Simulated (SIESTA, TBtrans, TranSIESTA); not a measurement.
## Transport through Na chain with CO on top of one atom (relaxed at zero bias, lead layers held)

Aim: the current through Na chain with CO on top of one atom (relaxed at zero bias, lead layers held) as the bias grows, with the potential solved under bias. The current runs along the third cell vector; the first and last atoms are layers of the leads.

Main program and level: SIESTA 5.4.2, TranSIESTA 5.4.2 and TBtrans 5.4.2; PBEsol, numerical atomic orbitals (DZP), PseudoDojo norm-conserving files converted to PSML; Green functions with half-infinite leads, in the first sound run; inputs show where later runs differ.

### Step 1. The structure

The cell holds 13 atoms: 11 Na, 1 C and 1 O. Cell: a = 9.000 Å, b = 9.000 Å, c = 36.300 Å, α = 90.0°, β = 90.0°, γ = 90.0°. Regions: left electrode layer, 3 atoms (3 Na); scattering region, 7 atoms (5 Na, 1 C and 1 O); right electrode layer, 3 atoms (3 Na). Vacuum lies along a and b. The structure's axis is c.

### Step 2. Relaxing the channel

Contact distances set the coupling to the leads, so they are relaxed before any transport step; the lead layers are held so that they stay copies of the electrode cell.

The input, RELAX.fdf:

```
SystemLabel RELAX
NumberOfAtoms 13
NumberOfSpecies 3
%block ChemicalSpeciesLabel
  1 11 Na
  2 6 C
  3 8 O
%endblock ChemicalSpeciesLabel
LatticeConstant 1.0 Ang
%block LatticeVectors
  9.000000 0.000000 0.000000
  0.000000 9.000000 0.000000
  0.000000 0.000000 36.300000
%endblock LatticeVectors
AtomicCoordinatesFormat Ang
%block AtomicCoordinatesAndAtomicSpecies
  4.500000 4.500000 1.650000 1
  4.500000 4.500000 4.950000 1
  4.500000 4.500000 8.250000 1
  4.500000 4.500000 11.550000 1
  4.500000 4.500000 14.850000 1
  4.500000 4.500000 18.150000 1
  6.544200 4.500000 18.150000 2
  7.704200 4.500000 18.150000 3
  4.500000 4.500000 21.450000 1
  4.500000 4.500000 24.750000 1
  4.500000 4.500000 28.050000 1
  4.500000 4.500000 31.350000 1
  4.500000 4.500000 34.650000 1
%endblock AtomicCoordinatesAndAtomicSpecies
XC.Functional GGA
XC.Authors PBEsol
PAO.BasisSize DZP
PAO.EnergyShift 0.01 Ry
PAO.SplitNorm 0.15
Mesh.Cutoff 300 Ry
ElectronicTemperature 800 K
Spin non-polarized
MaxSCFIterations 100
SCF.MustConverge false
SCF.DM.Tolerance 0.0002
SCF.H.Tolerance 0.002 eV
SCF.Mixer.Method Pulay
SCF.Mixer.Weight 0.1
SCF.Mixer.History 10
WriteMullikenPop 1
%block kgrid.MonkhorstPack
  1 0 0 0.0
  0 1 0 0.0
  0 0 3 0.0
%endblock kgrid.MonkhorstPack
MD.TypeOfRun Broyden
MD.Steps 40
MD.MaxForceTol 0.05 eV/Ang
MD.MaxDispl 0.15 Ang
Geometry.Must.Converge false
WriteForces true
WriteMDXmol true
%block Geometry.Constraints
  atom [1 -- 3]
  atom [11 -- 13]
%endblock Geometry.Constraints
```

Launch:

```sh
OMP_NUM_THREADS=1 mpirun -n 4 siesta RELAX.fdf > relax.out
```

Log:

```text
[set-up: chosen lines alone; mixer, timer, moment and ruler lines and repeats of a warning are left out throughout]
                           *  WELCOME TO SIESTA  *
reinit: Reading from file RELAX.fdf
reinit: System Label: RELAX
Semicore shell(s) with  8 electrons included in the valence for Na
%block PAO.Basis                 # Define Basis set
# WARNING: This information might be incomplete!
Na                    4                    # Species label, number of l-shells
 n=2   0   1                         # n, l, Nzeta
   2.609
   1.000
 n=3   0   2                         # n, l, Nzeta
   8.826      6.675
   1.000      1.000
 n=2   1   1                         # n, l, Nzeta
   3.003
   1.000
 n=3   1   1                         # n, l, Nzeta
   8.826
   1.000
C                     2                    # Species label, number of l-shells
 n=2   0   2                         # n, l, Nzeta
   4.484      3.054
   1.000      1.000
 n=2   1   2 P   1                   # n, l, Nzeta, Polarization, NzetaPol
   5.414      3.681
   1.000      1.000
O                     2                    # Species label, number of l-shells
 n=2   0   2                         # n, l, Nzeta
   3.540      2.304
   1.000      1.000
 n=2   1   2 P   1                   # n, l, Nzeta, Polarization, NzetaPol
   4.291      2.777
   1.000      1.000
%endblock PAO.Basis
siesta: System type = bulk
initatomlists: Number of atoms, orbitals, and projectors:     13   125   109
redata: Spin configuration                          = none
redata: Mesh Cutoff                                 =   300.0000 Ry
redata: Max. number of SCF Iter                     =      100
Total number of electrons:   109.000000
siesta: k-grid: Number of k-points = 2
  [ 1 -- 3 ]
  [ 11 -- 13 ]
                        Begin Broyden opt. move =      0
Attempting to read DM from file... Failed...
InitMesh: MESH = 96 x 96 x 384 = 3538944
InitMesh: Mesh cutoff (required, used) =   300.000   309.280 Ry
[...]
iscf     Eharris(eV)        E_KS(eV)     FreeEng(eV)     dDmax    Ef(eV) dHmax(eV)
   scf:    1   -14242.727843   -14244.736812   -14244.919427  0.860758 -2.722327 13.455880
   scf:    2   -14226.223088   -14244.145527   -14244.262872  0.511005 -2.540954 11.661661
   scf:    3   -14250.630032   -14249.871557   -14249.994732  0.185900 -2.615886  2.620758
   scf:    4   -14249.968422   -14249.927064   -14250.051141  0.015665 -2.630780  1.952818
   scf:    5   -14249.967921   -14249.970217   -14250.096006  0.038385 -2.674920  0.864772
   scf:    6   -14249.974027   -14249.995099   -14250.121037  0.025425 -2.699747  0.568910
   scf:    7   -14249.983511   -14250.000372   -14250.127705  0.025980 -2.705126  0.339589
   scf:    8   -14250.003293   -14250.002594   -14250.130048  0.006611 -2.699433  0.277472
   scf:    9   -14250.004743   -14250.004885   -14250.131605  0.010892 -2.695094  0.075251
   scf:   10   -14250.004992   -14250.005090   -14250.131845  0.002812 -2.694173  0.017626
   scf:   11   -14250.005126   -14250.005109   -14250.131859  0.000190 -2.694103  0.014370
   scf:   12   -14250.004910   -14250.005036   -14250.131850  0.000628 -2.693425  0.027528
[... 99 or more further cycles, with the geometry moves between them ...]
   scf:    5   -14250.328373   -14250.328435   -14250.451501  0.000724 -2.692306  0.003339
   scf:    6   -14250.328419   -14250.328427   -14250.451501  0.000121 -2.692432  0.003615
   scf:    7   -14250.328463   -14250.328445   -14250.451501  0.000174 -2.692490  0.001513
SCF Convergence by DM+H criterion
max |DM_out - DM_in|         :     0.0001738362
max |H_out - H_in|      (eV) :     0.0015127789
SCF cycle converged after 7 iterations
[...]
siesta: E_KS(eV) =           -14250.3284
[...]
Max    0.276181    constrained
[...]
Begin Broyden opt. move =      9
[...]
InitMesh: MESH = 96 x 96 x 384 = 3538944
InitMesh: Mesh cutoff (required, used) =   300.000   309.280 Ry
[...]
iscf     Eharris(eV)        E_KS(eV)     FreeEng(eV)     dDmax    Ef(eV) dHmax(eV)
   scf:    1   -14250.317409   -14250.319756   -14250.444332  0.020771 -2.696657  0.588979
   scf:    2   -14244.173081   -14248.314435   -14248.433374  0.097822 -2.646078  6.096014
   scf:    3   -14250.394553   -14250.328812   -14250.452562  0.091534 -2.693514  0.124326
   scf:    4   -14250.329706   -14250.329342   -14250.452867  0.002894 -2.693108  0.027207
   scf:    5   -14250.329545   -14250.329456   -14250.452892  0.001056 -2.693144  0.010845
   scf:    6   -14250.329389   -14250.329425   -14250.452893  0.000403 -2.693418  0.009583
   scf:    7   -14250.329472   -14250.329450   -14250.452896  0.000353 -2.693424  0.003257
   scf:    8   -14250.329444   -14250.329447   -14250.452896  0.000067 -2.693455  0.002242
   scf:    9   -14250.329435   -14250.329441   -14250.452896  0.000072 -2.693489  0.000595
SCF Convergence by DM+H criterion
max |DM_out - DM_in|         :     0.0000716398
max |H_out - H_in|      (eV) :     0.0005946257
SCF cycle converged after 9 iterations
[...]
siesta: E_KS(eV) =           -14250.3294
[...]
Max    0.043994    constrained
[...]
outcoor: Relaxed atomic coordinates (Ang):
[...]
siesta: Final energy (eV):
siesta:  Band Struct. =   -3219.106766
siesta:       Kinetic =    8744.935719
siesta:       Hartree =   10415.828504
siesta:         Edftu =       0.000000
siesta:       Eso     =       0.000000
siesta:    Ext. field =       0.000000
siesta:         Exch. =   -2047.912111
siesta:         Corr. =    -131.304506
siesta:     Bulk bias =       0.000000
siesta:   Exch.-corr. =   -2179.216616
siesta:  Ion-electron =  -29982.587357
siesta:       Ion-ion =   -1249.289690
siesta:       Ekinion =       0.000000
siesta: D3 dispersion =       0.000000
siesta:         Total =  -14250.329441
siesta:         Fermi =      -2.693489
[...]
WARNING: BASIS_ENTHALPY and BASIS_HARRIS_ENTHALPY files are deprecated. They will be removed in future releases.
[...]
Mulliken Atomic Populations:
Atom #   charge [q] valence [e]  Species
     1    -0.002607    9.002607  Na
     2     0.010142    8.989858  Na
     3    -0.015899    9.015899  Na
     4     0.010610    8.989390  Na
     5    -0.071020    9.071020  Na
     6     0.108688    8.891312  Na
     7    -0.227895    4.227895  C
     8     0.256754    5.743246  O
     9    -0.071020    9.071020  Na
    10     0.010610    8.989390  Na
    11    -0.015899    9.015899  Na
    12     0.010142    8.989858  Na
    13    -0.002607    9.002607  Na
--------------------
 Total    -0.000000
[...]
Job completed
Job completed
```

Run time: 2.2 min. Hardware: 4 MPI ranks of Arm Neoverse V2, shared host; peak memory 1.2 GiB.

Relaxation path:

| step | energy less that of the first step (eV) |
| --- | --- |
| 1 | 0.0000 |
| 2 | -0.1148 |
| 3 | -0.1456 |
| 4 | -0.2860 |
| 5 | -0.3154 |
| 6 | -0.3143 |
| 7 | -0.3157 |
| 8 | -0.3240 |
| 9 | -0.3233 |

The atoms that moved most (Å):

| atom | dx | dy | dz | length |
| --- | --- | --- | --- | --- |
| Na6 | -0.278 | 0.000 | 0.000 | 0.278 |
| O8 | 0.136 | 0.000 | 0.000 | 0.136 |
| C7 | 0.134 | 0.000 | 0.000 | 0.134 |
| Na9 | 0.003 | 0.000 | 0.012 | 0.012 |
| Na5 | 0.003 | 0.000 | -0.012 | 0.012 |
| Na10 | -0.001 | 0.000 | 0.009 | 0.010 |
| Na4 | -0.001 | 0.000 | -0.009 | 0.010 |

The relaxed structure:

```xyz
13
Lattice="9.0000 0.0000 0.0000 0.0000 9.0000 0.0000 0.0000 0.0000 36.3000" Properties=species:S:1:pos:R:3
Na    4.5000    4.5000    1.6500
Na    4.5000    4.5000    4.9500
Na    4.5000    4.5000    8.2500
Na    4.4986    4.5000   11.5405
Na    4.5026    4.5000   14.8383
Na    4.2216    4.5000   18.1500
C     6.6780    4.5000   18.1500
O     7.8405    4.5000   18.1500
Na    4.5026    4.5000   21.4617
Na    4.4986    4.5000   24.7595
Na    4.5000    4.5000   28.0500
Na    4.5000    4.5000   31.3500
Na    4.5000    4.5000   34.6500
```

This step gave:

* free energy: -14250.4529 eV
* Fermi energy: -2.693 eV
* orbitals: 125
* largest force component on a free atom: 0.04399 eV/Å
* geometry steps: 10

The path lists 9 of the run's 10 geometries; the energy of the last one is missing from the table. From the first geometry to the last the energy changes by -0.324 eV.

### Step 3. Bulk run of the lead

This step: PBEsol, numerical atomic orbitals (DZP), PseudoDojo norm-conserving files converted to PSML; periodic bulk run (SIESTA 5.4.2).

System of this step: principal layer of the lead. The cell holds 3 atoms: 3 Na. Its edges and angles: a = 9.000 Å, b = 9.000 Å, c = 9.900 Å, α = 90.0°, β = 90.0°, γ = 90.0°. Vacuum lies along a and b. The structure's axis is c.

The half-infinite leads enter through self-energies, which come from the Hamiltonian of one bulk principal layer. This run also gives the lead's Fermi level, to which the junction is matched.

The input, ELEC.fdf:

```
SystemLabel ELEC
NumberOfAtoms 3
NumberOfSpecies 3
%block ChemicalSpeciesLabel
  1 11 Na
  2 6 C
  3 8 O
%endblock ChemicalSpeciesLabel
LatticeConstant 1.0 Ang
%block LatticeVectors
  9.000000 0.000000 0.000000
  0.000000 9.000000 0.000000
  0.000000 0.000000 9.900000
%endblock LatticeVectors
AtomicCoordinatesFormat Ang
%block AtomicCoordinatesAndAtomicSpecies
  4.500000 4.500000 1.650000 1
  4.500000 4.500000 4.950000 1
  4.500000 4.500000 8.250000 1
%endblock AtomicCoordinatesAndAtomicSpecies
XC.Functional GGA
XC.Authors PBEsol
PAO.BasisSize DZP
PAO.EnergyShift 0.01 Ry
PAO.SplitNorm 0.15
Mesh.Cutoff 300 Ry
ElectronicTemperature 300 K
Spin non-polarized
MaxSCFIterations 200
SCF.MustConverge true
SCF.DM.Tolerance 0.0001
SCF.H.Tolerance 0.001 eV
SCF.Mixer.Method Pulay
SCF.Mixer.Weight 0.1
SCF.Mixer.History 10
WriteMullikenPop 1
%block kgrid.MonkhorstPack
  1 0 0 0.0
  0 1 0 0.0
  0 0 32 0.0
%endblock kgrid.MonkhorstPack
Diag.ParallelOverK true
TS.HS.Save true
TS.DE.Save true
```

Launch:

```sh
OMP_NUM_THREADS=1 mpirun -n 4 siesta ELEC.fdf > main.lead.out
```

Log:

```text
[set-up: chosen lines alone; mixer, timer, moment and ruler lines and repeats of a warning are left out throughout]
                           *  WELCOME TO SIESTA  *
reinit: Reading from file ELEC.fdf
reinit: System Label: ELEC
Semicore shell(s) with  8 electrons included in the valence for Na
%block PAO.Basis                 # Define Basis set
# WARNING: This information might be incomplete!
Na                    4                    # Species label, number of l-shells
 n=2   0   1                         # n, l, Nzeta
   2.609
   1.000
 n=3   0   2                         # n, l, Nzeta
   8.826      6.675
   1.000      1.000
 n=2   1   1                         # n, l, Nzeta
   3.003
   1.000
 n=3   1   1                         # n, l, Nzeta
   8.826
   1.000
C                     2                    # Species label, number of l-shells
 n=2   0   2                         # n, l, Nzeta
   4.484      3.054
   1.000      1.000
 n=2   1   2 P   1                   # n, l, Nzeta, Polarization, NzetaPol
   5.414      3.681
   1.000      1.000
O                     2                    # Species label, number of l-shells
 n=2   0   2                         # n, l, Nzeta
   3.540      2.304
   1.000      1.000
 n=2   1   2 P   1                   # n, l, Nzeta, Polarization, NzetaPol
   4.291      2.777
   1.000      1.000
%endblock PAO.Basis
siesta: System type = bulk
initatomlists: Number of atoms, orbitals, and projectors:      3    27    24
redata: Spin configuration                          = none
redata: Mesh Cutoff                                 =   300.0000 Ry
redata: Max. number of SCF Iter                     =      200
Total number of electrons:    27.000000
siesta: k-grid: Number of k-points = 17
Attempting to read DM from file... Failed...
InitMesh: MESH = 96 x 96 x 108 = 995328
InitMesh: Mesh cutoff (required, used) =   300.000   314.456 Ry
[...]
iscf     Eharris(eV)        E_KS(eV)     FreeEng(eV)     dDmax    Ef(eV) dHmax(eV)
   scf:    1    -3722.011022    -3720.369138    -3720.372948  0.698909 -2.606464  1.566747
   scf:    2    -3720.378522    -3720.373849    -3720.377660  0.007227 -2.620481  1.381423
   scf:    3    -3720.404823    -3720.390295    -3720.394107  0.051893 -2.722222  0.023994
   scf:    4    -3720.390277    -3720.390292    -3720.394106  0.004794 -2.709370  0.069832
   scf:    5    -3720.390355    -3720.390325    -3720.394139  0.002198 -2.701686  0.003928
   scf:    6    -3720.390325    -3720.390325    -3720.394139  0.000101 -2.701249  0.000225
mix: Pulay -- inversion failed, > SVD [rank/size] 3 / 5
   scf:    7    -3720.390325    -3720.390325    -3720.394139  0.000006 -2.701284  0.000002
SCF Convergence by DM+H criterion
max |DM_out - DM_in|         :     0.0000063817
max |H_out - H_in|      (eV) :     0.0000023896
SCF cycle converged after 7 iterations
[...]
siesta: E_KS(eV) =            -3720.3903
[...]
Max    0.000000    constrained
[...]
siesta: Final energy (eV):
siesta:  Band Struct. =    -837.995554
siesta:       Kinetic =    2277.356846
siesta:       Hartree =    2620.457616
siesta:         Edftu =       0.000000
siesta:       Eso     =       0.000000
siesta:    Ext. field =       0.000000
siesta:         Exch. =    -516.993145
siesta:         Corr. =     -32.361158
siesta:     Bulk bias =       0.000000
siesta:   Exch.-corr. =    -549.354303
siesta:  Ion-electron =   -7639.021319
siesta:       Ion-ion =    -429.829165
siesta:       Ekinion =       0.000000
siesta: D3 dispersion =       0.000000
siesta:         Total =   -3720.390325
siesta:         Fermi =      -2.701284
[...]
WARNING: BASIS_ENTHALPY and BASIS_HARRIS_ENTHALPY files are deprecated. They will be removed in future releases.
[...]
Mulliken Atomic Populations:
Atom #   charge [q] valence [e]  Species
     1    -0.000000    9.000000  Na
     2    -0.000000    9.000000  Na
     3     0.000000    9.000000  Na
--------------------
 Total    -0.000000
[...]
Job completed
Job completed
```

It took 3.5 s on 4 MPI ranks; peak memory 0.8 GiB.

Numbers from this step:

* free energy: -3720.3941 eV
* Fermi energy: -2.701 eV
* orbitals: 27
* largest coupling past the next principal layer: 0 eV

SIESTA lists orbital radii in bohr. The longest on the lead's atoms, 8.83 bohr, is 4.67 Å, so two such orbitals overlap up to 9.34 Å; the nearest atoms of layers two apart are 13.20 Å apart. The projectors of the pseudopotentials let the Hamiltonian reach a little farther than the overlap.

The open system couples each principal layer to its neighbours alone. The stored Hamiltonian has no element past the next layer.

[end of part 1 of 5]

[Logs are printed without paths, hosts, clocks, repeated set-up lines and the standing remarks that a program may print on its own settings, such as how far it seeks lower states.]

[Hosts, paths, dates, database ids (printed as entryN), source tags and the programs' standing remarks are cut or masked in the printed files.]

[The hand estimate by Mott's formula is printed only where it lies within 25 % of the full integral.]
